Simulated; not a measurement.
# Pb on Zr(0001), hcp start, 2x2 cell: photoemission fingerprints, part 4 of 5

Wanted: core-level shifts and unfolded surface bands for Pb on Zr(0001), hcp start, 2x2 cell.

DFT, PBE, plane-wave PAW, default files, scalar-relativistic.

So far, work function, upper face (eV): step 2 (the clean face) 4.16; step 3 (relaxing the atoms) 4.35.

**4. Layer-resolved bands, DOS and potential (continued)**

Regions along c: top from 14.0 to 21.7 Å, middle from 10.7 to 14.0 Å, bottom from 3.5 to 10.7 Å.

States with weight above 0.08 nearest the zero at Γ of the zone, within the window kept, -8.0 to 1.6 eV (levels that the program groups as degenerate share a row):

```
E (eV)  weight, total  weight, top  weight, middle  weight, bottom
 -0.25           0.27         0.14            0.05            0.07
 -0.11           0.84         0.03            0.15            0.65
  0.25           0.78         0.35            0.12            0.32
  0.51           0.94         0.12            0.20            0.62
  0.58           0.25         0.04            0.11            0.10
  0.77           0.72         0.28            0.29            0.15
  0.78           0.86         0.39            0.32            0.16
  0.78           0.86         0.39            0.32            0.16
  0.85           0.73         0.03            0.30            0.39
  0.85           0.73         0.03            0.30            0.39
```

The largest force component on a free atom is 0.010 eV/Å, so the atoms are at rest for these settings too. At the Fermi level the DOS is 22.68 states/eV a cell, and on the broadened curves Zr 4d holds 85 % of the total there.

**5. With spin–orbit coupling**

This step: DFT, PBE, plane-wave PAW, default files, with spin-orbit coupling.

Spin–orbit coupling splits and shifts levels of heavy atoms, so the bands are solved again with spinors.

Contents of input.yaml:

```yaml
crystal:
  lattice:
    - [6.46, 0.0, 0.0]
    - [3.23, 5.5945241084, 0.0]
    - [0.0, 0.0, 24.605]
  atoms:
    - { symbol: Pb, position: [0.3333489986, 0.3333378991, 0.7183057088] }
    - { symbol: Zr, position: [6.4445e-06, 1.0825e-06, 0.6249658171] }
    - { symbol: Zr, position: [0.4943846191, 0.0112422849, 0.6169148345] }
    - { symbol: Zr, position: [0.0112467834, 0.4943794528, 0.6169142281] }
    - { symbol: Zr, position: [0.4943847235, 0.4943789019, 0.616914616] }
    - { symbol: Zr, position: [0.8363108383, 0.3274008938, 0.5190026633] }
    - { symbol: Zr, position: [0.3333481685, 0.3333323326, 0.5132016081] }
    - { symbol: Zr, position: [0.8363082523, 0.8362971945, 0.5190039482] }
    - { symbol: Zr, position: [0.3274060586, 0.8363027207, 0.5190020362] }
    - { symbol: Zr, position: [0.0, 0.0, 0.409876041] }
    - { symbol: Zr, position: [0.5, 0.0, 0.409876041] }
    - { symbol: Zr, position: [0.0, 0.5, 0.409876041] }
    - { symbol: Zr, position: [0.5, 0.5, 0.409876041] }
    - { symbol: Zr, position: [0.833333333, 0.333333333, 0.304816094] }
    - { symbol: Zr, position: [0.333333333, 0.333333333, 0.304816094] }
    - { symbol: Zr, position: [0.833333333, 0.833333333, 0.304816094] }
    - { symbol: Zr, position: [0.333333333, 0.833333333, 0.304816094] }
kpoints:
  mp_grid: { grid: [6, 6, 1] }
  band_path:
    path:
      - [0.6666666666667, 0.3333333333333, 0.0]
      - [0.0, 0.0, 0.0]
      - [0.5, 0.0, 0.0]
      - [0.6666666666667, 0.3333333333333, 0.0]
    npoints: 20
scf:
  occupations: { method: fermi_dirac, width: 0.05 }
  n_extra_bands: 52
hamiltonian:
  xc: pbe
  pseudopotentials: { kind: paw_fr }
output:
  forces: true
  write_potential: true
  volumetric_format: []
  fatbands: true
efield:
  axis: 3
  dipole_correction: true
magnetization:
  noncollinear: true
  spin_orbit: true
```

Launch:

```bash
> dft run input.yaml --threads 8 --pin off --max-ram 20480MiB --backend cpu --events-out ev --progress --plain --runs-dir out
```

Numbers of over 12 decimals in the logs are rounded to 6 here.

The log of the run:

```text
Warning: the atoms were moved onto the symmetric positions of the space group found under crystal.symmetry.tolerance 1.0e-5 (fractional; no operation is sought that the atoms, as they stand in a round, miss by more than twice it, and no atom is moved by as much as it), and the run uses the moved positions. Before a round's move an operation carried an atom to 7.49e-5 Å from where it should land, the largest such dist [...]
Warning: at least one further symmetry operation maps every atom of the structure, as the run holds it, onto an atom to within 2.29e-5 (fractional), and is not used: no operation is sought that the atoms, as the run holds them, miss by more than 2.00e-5, twice crystal.symmetry.tolerance (1.0e-5). The run uses 2 unitary operations. The run imposes no operation that its atoms and lattice do not hold. Figures that only  [...]
scf.n_extra_bands = 52 over 206 filled bands (N_el = 206.0): the run solves 258 bands
Engine: dft, aarch64-unknown-linux-gnu
Pseudopotentials: kind: paw_fr
Pseudopotential: Pb, paw_fr, valence charge 14, recommended cutoff 420 eV (normal), Pb.paw#standard-fr
Pseudopotential: Zr, paw_fr, valence charge 12, recommended cutoff 420 eV (normal), Zr.paw#standard-fr
Functional definition: PBE
  parameter kappa = 0.804
  parameter beta = 0.066725
  exchange = pbe_x(kappa = kappa, mu = beta*pi^2/3)
  correlation = pbe_c(beta = beta)
non-collinear run that drives no moment, with spin-orbit: no starting moment large enough to seed its density (crystal.atoms[].spin), no starting occupations that ask for one, no magnetisation constraint and no magnetic field, so the semilocal B_xc is pinned to zero
Crystal: 17 atoms, lattice volume = 889.240 Å³
Basis set: ecut = 420 eV, 17399 PW (Γ), exchange–correlation on 90×90×360 points (8 copies of the dense FFT grid, shifted against one another)
Bands: 258, of which v1, the nominal top of the filled ones, is band 206 counted from 1 (205 counted from 0)
Symmetry: 2 space group operations + 2 with time reversal
Space group: Cm (ITA 8), of the structure as read, at distance tolerance 9.6e-5 Å
k-points: 13 of 36 (time reversal used)
Projection manifold: j_resolved (fully-relativistic pseudo-atomic orbitals)
Non-local potential: Pb, projectors of the file, l = 0: 2, l = 1: 4, l = 2: 4, l = 3: 4
Non-local potential: Zr, projectors of the file, l = 0: 3, l = 1: 4, l = 2: 4, l = 3: 4
PAW form: soft (Blöchl's): semilocal exchange-correlation on the pseudo side does not see the compensation charge
PAW one-centre angular grid: Pb, 590 points (default); XC on 96 Gauss nodes
PAW one-centre angular grid: Zr, 590 points (default); XC on 64 Gauss nodes
Initial density: superposition of atomic densities (neutral atoms: chi_scale 0, normalization atom)
Initial wavefunctions: pseudopotential atomic-orbital guess
Functional: x = pbe(κ = 0.804, μ = 0.219515), c = pbe(β = 0.066725)
[...]
SCF iter   7: F=—  HF=-78893.669884 eV  |F-HF|=—  |Δ(HF+E_count)|=   2.14e-4  Δρ=1.04e-4  dr2=1.21e-3  dr2_m=0.00e0 (ungated)  ethr=4.35e-6  |M|=0.00e0 ∫|m|=0.00e0 μB  |m|>n=0.0e0 m-floor=0.0e0 τ_xc=0.0e0  β_m=0.68  p=-0.034 e·Å  D=-6.88e-3 V/Å  ΔV_dip=0.17 eV  dr2_dipole=6.69e-4  V_vac-E_F(+/−)=4.36/4.20 eV  ⟨swp⟩=2.0  Hψ=3417  notcnv=0  defer=41
SCF iter   8: F=—  HF=-78893.669880 eV  |F-HF|=—  |Δ(HF+E_count)|=   4.02e-6  Δρ=3.06e-5  dr2=3.27e-5  dr2_m=0.00e0 (ungated)  ethr=5.90e-7  |M|=0.00e0 ∫|m|=0.00e0 μB  |m|>n=0.0e0 m-floor=0.0e0 τ_xc=0.0e0  β_m=0.70  p=-0.034 e·Å  D=-6.92e-3 V/Å  ΔV_dip=0.17 eV  dr2_dipole=1.38e-7  V_vac-E_F(+/−)=4.37/4.19 eV  ⟨swp⟩=2.0  Hψ=4234  notcnv=0  defer=41
SCF iter   9: F=—  HF=-78893.669402 eV  |F-HF|=—  |Δ(HF+E_count)|=   4.78e-4  Δρ=1.17e-5  dr2=1.31e-5  dr2_m=0.00e0 (ungated)  ethr=1.59e-8  |M|=0.00e0 ∫|m|=0.00e0 μB  |m|>n=0.0e0 m-floor=0.0e0 τ_xc=0.0e0  β_m=0.74  p=-0.035 e·Å  D=-7.12e-3 V/Å  ΔV_dip=0.18 eV  dr2_dipole=5.05e-6  V_vac-E_F(+/−)=4.37/4.19 eV  ⟨swp⟩=3.0  Hψ=4841  notcnv=0  defer=41
SCF iter  10: F=—  HF=-78893.669402 eV  |F-HF|=—  |Δ(HF+E_count)|=   2.37e-7  Δρ=4.29e-6  dr2=4.99e-7  dr2_m=0.00e0 (ungated)  ethr=6.36e-9  |M|=0.00e0 ∫|m|=0.00e0 μB  |m|>n=0.0e0 m-floor=0.0e0 τ_xc=0.0e0  β_m=0.76  p=-0.035 e·Å  D=-7.22e-3 V/Å  ΔV_dip=0.18 eV  dr2_dipole=6.84e-8  V_vac-E_F(+/−)=4.37/4.19 eV  ⟨swp⟩=2.0  Hψ=4275  notcnv=0  defer=41
SCF iter  11: F=-78893.669402 eV  HF=-78893.669402 eV  |F-HF|=3.15e-8  |Δ(HF+E_count)|=   1.29e-7  Δρ=1.49e-6  dr2=6.31e-8  dr2_m=0.00e0 (ungated)  ethr=4.85e-11  |M|=0.00e0 ∫|m|=0.00e0 μB  |m|>n=0.0e0 m-floor=0.0e0 τ_xc=0.0e0  p=-0.036 e·Å  D=-7.27e-3 V/Å  ΔV_dip=0.18 eV  dr2_dipole=2.64e-9  V_vac-E_F(+/−)=4.37/4.19 eV  ⟨swp⟩=24.3  Hψ=27987  notcnv=0
WARN: efield: at this solve's end the planar-averaged density reaches 2.72e-5 e/Å³ inside the ramp window [0.9209, 0.1022] (bound 1e-5 e/Å³); the window's nearer edge stands 4.99 Å from this solve's nearest atom along the axis. Its work functions, free energy, forces, stress, dipole, levels and responses can be off, and this figure does not tell by how much. A short vacuum, a low `basis.ecutwfc` or `basis.ecutrho_ratio` and negative occupations (`scf.occupations.method`) can put density there. See the manual's quickstart, § The vacuum guard
SCF 1 converged in 11 iterations: F = -78893.669402 eV  dr2 = 6.31e-8
[...]
NSCF: frozen V_eff on 61 k-points
WARN: pass on a band path, mesh or list of k-points: the 61 k-points are solved 12 at a time at the most, because the 17.60 GiB of host memory that the pass is priced against does not hold them all with the solver's workspace as planned. The pass can take longer, above all where fewer k-points are solved at a time than the run has threads. As a rule a larger memory budget leaves room for more at once. The budget is what a run with no `--max-ram-frac` typed is planned for, 0.8 of the host's memory or its container's limit. More memory there lifts it, and so does a share over 0.88 that is typed (of such a share the budget is ten elevenths): [rest of the remark cut]
efield: sawtooth ramp at fractional position 0.9616 (kept from the solve that this one continues, or follows in the run), width 0.1000; the density the first Hamiltonian is built on has a dipole p = -0.036 e·Å; the dipole correction subtracts the counter field D = -7.27e-3 V/Å, which shifts the + side's vacuum level by +0.18 eV against the − side's; the planar-averaged density in the ramp window peaks in size at 2.7e-5 e/Å³
```

The job ended after 30 min (8 threads of Arm Neoverse V2, shared host; peak memory 16 GiB).

The run was cut off at the time limit after its SCF cycle had converged; no result of it is taken.

**6. Without the dipole correction**

This step: DFT, PBE, plane-wave PAW, default files, scalar-relativistic.

Leaving out the dipole correction shows the spurious field between unlike faces.

Edit input.yaml of step 5 so:

```diff
@@ -25,15 +25,8 @@
   mp_grid: { grid: [6, 6, 1] }
-  band_path:
-    path:
-      - [0.6666666666667, 0.3333333333333, 0.0]
-      - [0.0, 0.0, 0.0]
-      - [0.5, 0.0, 0.0]
-      - [0.6666666666667, 0.3333333333333, 0.0]
-    npoints: 20
 scf:
   occupations: { method: fermi_dirac, width: 0.05 }
-  n_extra_bands: 52
+  n_extra_bands: 26
 hamiltonian:
   xc: pbe
-  pseudopotentials: { kind: paw_fr }
+  pseudopotentials: { kind: paw }
 output:
@@ -42,8 +35,12 @@
   volumetric_format: []
-  fatbands: true
-efield:
-  axis: 3
-  dipole_correction: true
-magnetization:
-  noncollinear: true
-  spin_orbit: true
+  dos:
+    projected:
+      site_lists:
+        adsorbate: [0]
+        layer_1: [1, 2, 3, 4]
+        layer_2: [5, 6, 7, 8]
+        layer_3: [9, 10, 11, 12]
+        other_layers: [13, 14, 15, 16]
+    de: 0.05
+    e_range: [-30, 12]
+    method: { smearing: { sigma: 0.15, scheme: gaussian } }
```

The log of the run:

```text
[...]
Crystal: 17 atoms, lattice volume = 889.240 Å³
Basis set: ecut = 420 eV, 17399 PW (Γ), exchange–correlation on 90×90×360 points (8 copies of the dense FFT grid, shifted against one another)
Bands: 129, of which v1, the nominal top of the filled ones, is band 103 counted from 1 (102 counted from 0)
Symmetry: 2 space group operations
[...]
k-points: 13 of 36 (time reversal used)
[...]
SCF iter   1: F=—  HF=-78841.328246 eV  |F-HF|=—  |Δ(HF+E_count)|=         —  Δρ=5.85e-3  dr2=5.27e0  ethr=1.77e-3  ⟨swp⟩=9.3  Hψ=7768  notcnv=0
[...]
SCF iter   8: F=-78841.234061 eV  HF=-78841.234061 eV  |F-HF|=8.43e-9  |Δ(HF+E_count)|=   1.50e-7  Δρ=1.45e-6  dr2=3.66e-8  ethr=4.85e-11  ⟨swp⟩=16.9  Hψ=13442  notcnv=0
SCF 1 converged in 8 iterations: F = -78841.234061 eV  dr2 = 3.66e-8
[...]
SCF converged after 8 iterations
Free energy (F): -78841.234061 eV
[...]
Internal energy: -78841.052544 eV  (E = F + TS)
E sigma→0 (E₀):  -78841.143302 eV
Entropy (-TS):   -0.181518 eV (-10.678 meV/atom)
Fermi energy:    3.986194 eV
[...]
--- Forces (eV/Å), atoms counted from 1 ---
  atom   1  Pb    -0.00008607    -0.00004969    -0.00309103
  atom   2  Zr    -0.00003079    -0.00001777    -0.01036591
  atom   3  Zr    -0.00003783     0.00221341     0.00218217
  atom   4  Zr     0.00189795    -0.00113947     0.00218217
  atom   5  Zr    -0.00173092    -0.00099934     0.00190942
  atom   6  Zr    -0.00005755    -0.00432505     0.00168975
  atom   7  Zr    -0.00015375    -0.00008877     0.00347900
  atom   8  Zr     0.00388406     0.00224246     0.00146754
  atom   9  Zr    -0.00377438     0.00211269     0.00168975
  atom  10  Zr    -0.00003136    -0.00001811    -0.18527857
  atom  11  Zr     0.00001329    -0.10104578    -0.59978824
  atom  12  Zr    -0.08750157     0.05053440    -0.59978824
  atom  13  Zr     0.08757835     0.05056338    -0.59984469
  atom  14  Zr     0.00000914     0.00759920     0.50191581
  atom  15  Zr     0.00000049     0.00000028     0.47784707
  atom  16  Zr    -0.00656496    -0.00379028     0.50193927
  atom  17  Zr     0.00658567    -0.00379168     0.50191581
  max |Σ_I F_I| component: 6.11e-5 eV/Å
--- Band table (eV; the first three rows and the last of 13) ---
  k-point 0: bands = [... 99 lower, 4.2389, 4.3454, 4.3454, 4.5003, 4.5644, 4.7538, 4.7681, 4.7681, ... 22 higher]
  k-point 1: bands = [... 99 lower, 4.1225, 4.2571, 4.2766, 4.3012, 4.3716, 4.4615, 4.5705, 4.6359, ... 22 higher]
  k-point 2: bands = [... 99 lower, 3.7952, 3.8894, 3.9624, 3.9705, 4.0648, 4.1485, 4.1978, 4.3116, ... 22 higher]
  k-point 12: bands = [... 99 lower, 3.5315, 3.6361, 3.6787, 3.7492, 3.8393, 3.9021, 3.9942, 4.1105, ... 22 higher]
```

Run time: 32 s. Hardware: 8 threads; peak memory 4.4 GiB; 4 min of CPU time.

Residual by cycle:

cycle, log10 residual and a bar from the least value:
```
        1        0.7 ##############################
        2       -0.4 ##########################
        3       -1.9 ####################
        4       -3.0 ################
        5       -4.1 ############
        6       -5.2 ########
        7       -6.2 ####
        8       -7.4
```

The run finished; it serves as a test, and its numbers are not taken as the result.

**7. Z+1 stand-in on atom 2**

System of this step: Zr15NbPb. The cell holds 17 atoms: 1 Pb, 1 Nb and 15 Zr. Its edges and angles: a = 6.460 Å, b = 6.460 Å, c = 24.605 Å, α = 90.0°, β = 90.0°, γ = 60.0°. It derives from Zr. Regions: ad, 1 atom (1 Pb); L1, 4 atoms (1 Nb and 3 Zr); L2, 4 atoms (4 Zr); L3, 4 atoms (4 Zr); rest, 4 atoms (4 Zr). Vacuum lies along c.

An atom with a screened core hole acts much like the next element, so total energies with that element on different sites give core-level shifts.

Edit input.yaml of step 6 so:

```diff
@@ -7,3 +7,3 @@
     - { symbol: Pb, position: [0.3333489986, 0.3333378991, 0.7183057088] }
-    - { symbol: Zr, position: [6.4445e-06, 1.0825e-06, 0.6249658171] }
+    - { symbol: Nb, position: [6.4445e-06, 1.0825e-06, 0.6249658171] }
     - { symbol: Zr, position: [0.4943846191, 0.0112422849, 0.6169148345] }
@@ -27,3 +27,3 @@
   occupations: { method: fermi_dirac, width: 0.05 }
-  n_extra_bands: 26
+  n_extra_bands: 16
 hamiltonian:
@@ -35,12 +35,4 @@
   volumetric_format: []
-  dos:
-    projected:
-      site_lists:
-        adsorbate: [0]
-        layer_1: [1, 2, 3, 4]
-        layer_2: [5, 6, 7, 8]
-        layer_3: [9, 10, 11, 12]
-        other_layers: [13, 14, 15, 16]
-    de: 0.05
-    e_range: [-30, 12]
-    method: { smearing: { sigma: 0.15, scheme: gaussian } }
+efield:
+  axis: 3
+  dipole_correction: true
```

The log of the run:

```text
[...]
Crystal: 17 atoms, lattice volume = 889.240 Å³
Basis set: ecut = 420 eV, 17399 PW (Γ), exchange–correlation on 90×90×360 points (8 copies of the dense FFT grid, shifted against one another)
Bands: 120, of which v1, the nominal top of the filled ones, is band 104 counted from 1 (103 counted from 0)
Symmetry: 2 space group operations
[...]
k-points: 13 of 36 (time reversal used)
[...]
SCF iter   1: F=—  HF=-79208.902653 eV  |F-HF|=—  |Δ(HF+E_count)|=         —  Δρ=7.93e-3  dr2=2.04e1  ethr=1.77e-3  p=-0.132 e·Å  D=-2.69e-2 V/Å  ΔV_dip=0.66 eV  dr2_dipole=1.11e1  V_vac-E_F(+/−)=4.71/4.06 eV  ⟨swp⟩=9.8  Hψ=7309  notcnv=0
[...]
SCF iter   9: F=-79208.589852 eV  HF=-79208.589852 eV  |F-HF|=3.21e-8  |Δ(HF+E_count)|=   2.15e-8  Δρ=8.30e-7  dr2=3.80e-8  ethr=4.83e-11  p=-0.029 e·Å  D=-5.99e-3 V/Å  ΔV_dip=0.15 eV  dr2_dipole=8.01e-9  V_vac-E_F(+/−)=4.33/4.18 eV  ⟨swp⟩=10.8  Hψ=11309  notcnv=0
[...]
SCF 1 converged in 9 iterations: F = -79208.589852 eV  dr2 = 3.80e-8
[...]
SCF converged after 9 iterations
Free energy (F): -79208.589852 eV
[...]
Internal energy: -79208.387786 eV  (E = F + TS)
E sigma→0 (E₀):  -79208.488819 eV
Entropy (-TS):   -0.202066 eV (-11.886 meV/atom)
Fermi energy:    3.969708 eV
Dipole field:    D = -0.006048 V/Å  (p = -0.029722 e·Å, saw-weighted, corrected)
Work function:   Φ+ = 4.3322 eV   Φ− = 4.1830 eV
[...]
--- Forces (eV/Å), atoms counted from 1 ---
  atom   1  Pb    -0.00007378    -0.00004260     0.03267060
  atom   2  Nb    -0.00002501    -0.00001444    -0.98367870
  atom   3  Zr    -0.00006491    -0.04794456     0.17289850
  atom   4  Zr    -0.04155366     0.02391606     0.17289850
  atom   5  Zr     0.04170956     0.02408103     0.17262966
  atom   6  Zr    -0.00005897    -0.32944281     0.14954733
  atom   7  Zr    -0.00014209    -0.00008204    -0.11934193
  atom   8  Zr     0.28546237     0.16481177     0.14936199
  atom   9  Zr    -0.28533532     0.16467034     0.14954733
  atom  10  Zr    -0.00002870    -0.00001657    -0.07750777
  atom  11  Zr     0.00000836    -0.11101298    -0.60272269
  atom  12  Zr    -0.09613588     0.05551373    -0.60272269
  atom  13  Zr     0.09620335     0.05554303    -0.60278164
  atom  14  Zr     0.00000875     0.00961562     0.49955743
  atom  15  Zr     0.00000183     0.00000105     0.49061760
  atom  16  Zr    -0.00830771    -0.00479646     0.49957626
  atom  17  Zr     0.00833174    -0.00480023     0.49955743
  max |Σ_I F_I| component: 1.07e-4 eV/Å
--- Band table (eV; the first three rows and the last of 13) ---
  k-point 0: bands = [... 100 lower, 4.3006, 4.3007, 4.4216, 4.5220, 4.6100, 4.6100, 4.7057, 4.7258, ... 12 higher]
  k-point 1: bands = [... 100 lower, 4.1936, 4.2172, 4.2640, 4.2836, 4.3976, 4.4700, 4.5598, 4.5986, ... 12 higher]
  k-point 2: bands = [... 100 lower, 3.8154, 3.8935, 3.9353, 4.0355, 4.0954, 4.1211, 4.2261, 4.2742, ... 12 higher]
  k-point 12: bands = [... 100 lower, 3.5774, 3.6283, 3.6786, 3.7947, 3.8717, 3.9715, 4.0215, 4.0331, ... 12 higher]
```

The job ended after 34 s (8 threads; peak memory 4.2 GiB; 4.4 min of CPU time).

Numbers from this step:

```yaml
free_energy: -79208.5899 eV
energy_at_zero_smearing: -79208.4888 eV
smearing_term_ts: 0.2021 eV
fermi_energy: 3.970 eV
```

**8. Z+1 stand-in on atom 5**

System of this step: Zr15NbPb. The cell holds 17 atoms: 1 Pb, 15 Zr and 1 Nb. Cell: a = 6.460 Å, b = 6.460 Å, c = 24.605 Å, α = 90.0°, β = 90.0°, γ = 60.0°. It derives from Zr. Regions: ad, 1 atom (1 Pb); L1, 4 atoms (3 Zr and 1 Nb); L2, 4 atoms (4 Zr); L3, 4 atoms (4 Zr); rest, 4 atoms (4 Zr). Vacuum lies along c.

The same swap on atom 5.

Edit input.yaml of step 7 so:

```diff
@@ -7,6 +7,6 @@
     - { symbol: Pb, position: [0.3333489986, 0.3333378991, 0.7183057088] }
-    - { symbol: Nb, position: [6.4445e-06, 1.0825e-06, 0.6249658171] }
+    - { symbol: Zr, position: [6.4445e-06, 1.0825e-06, 0.6249658171] }
     - { symbol: Zr, position: [0.4943846191, 0.0112422849, 0.6169148345] }
     - { symbol: Zr, position: [0.0112467834, 0.4943794528, 0.6169142281] }
-    - { symbol: Zr, position: [0.4943847235, 0.4943789019, 0.616914616] }
+    - { symbol: Nb, position: [0.4943847235, 0.4943789019, 0.616914616] }
     - { symbol: Zr, position: [0.8363108383, 0.3274008938, 0.5190026633] }
```

The log of the run:

```text
[...]
Crystal: 17 atoms, lattice volume = 889.240 Å³
Basis set: ecut = 420 eV, 17399 PW (Γ), exchange–correlation on 90×90×360 points (8 copies of the dense FFT grid, shifted against one another)
Bands: 120, of which v1, the nominal top of the filled ones, is band 104 counted from 1 (103 counted from 0)
[...]
k-point 0: bands = [... 100 lower, 4.3354, 4.3354, 4.4926, 4.5554, 4.6359, 4.6549, 4.6893, 4.7703, ... 12 higher]
  k-point 1: bands = [... 100 lower, 4.2402, 4.2579, 4.2823, 4.3510, 4.4041, 4.5339, 4.6019, 4.6233, ... 12 higher]
  k-point 2: bands = [... 100 lower, 3.8689, 3.9396, 3.9618, 4.0453, 4.1187, 4.1780, 4.2470, 4.3041, ... 12 higher]
  k-point 12: bands = [... 100 lower, 3.5964, 3.6628, 3.7283, 3.7754, 3.9040, 3.9758, 4.0776, 4.0787, ... 12 higher]
[key lines of the parts left out:]
SCF converged after 9 iterations
Free energy (F): -79208.953178 eV
Fermi energy:    4.002362 eV
Dipole field:    D = -0.003257 V/Å  (p = -0.016004 e·Å, saw-weighted, corrected)
Work function:   Φ+ = 4.2550 eV   Φ− = 4.1745 eV
```

It took 30 s on 8 threads; peak memory 4.2 GiB; 3.9 min of CPU time.

Numbers from this step:

| Property | Result |
| --- | --- |
| free energy | -79208.9532 eV |
| energy at zero smearing | -79208.8547 eV |
| smearing term TS | 0.1970 eV |
| Fermi energy | 4.002 eV |

(Continued in part 5 of 5.)

[Logs are printed without paths, hosts, clocks, repeated set-up lines and the standing remarks that a program may print on its own settings, such as how far it seeks lower states.]

[Hosts, paths, dates, database ids (printed as entryN), source tags and the programs' standing remarks are cut or masked in the printed files.]

[Maps of the electrostatic potential energy from the program leave out the sawtooth potential of an applied field or a dipole correction, so their vacuum need not be flat; work functions include it.]
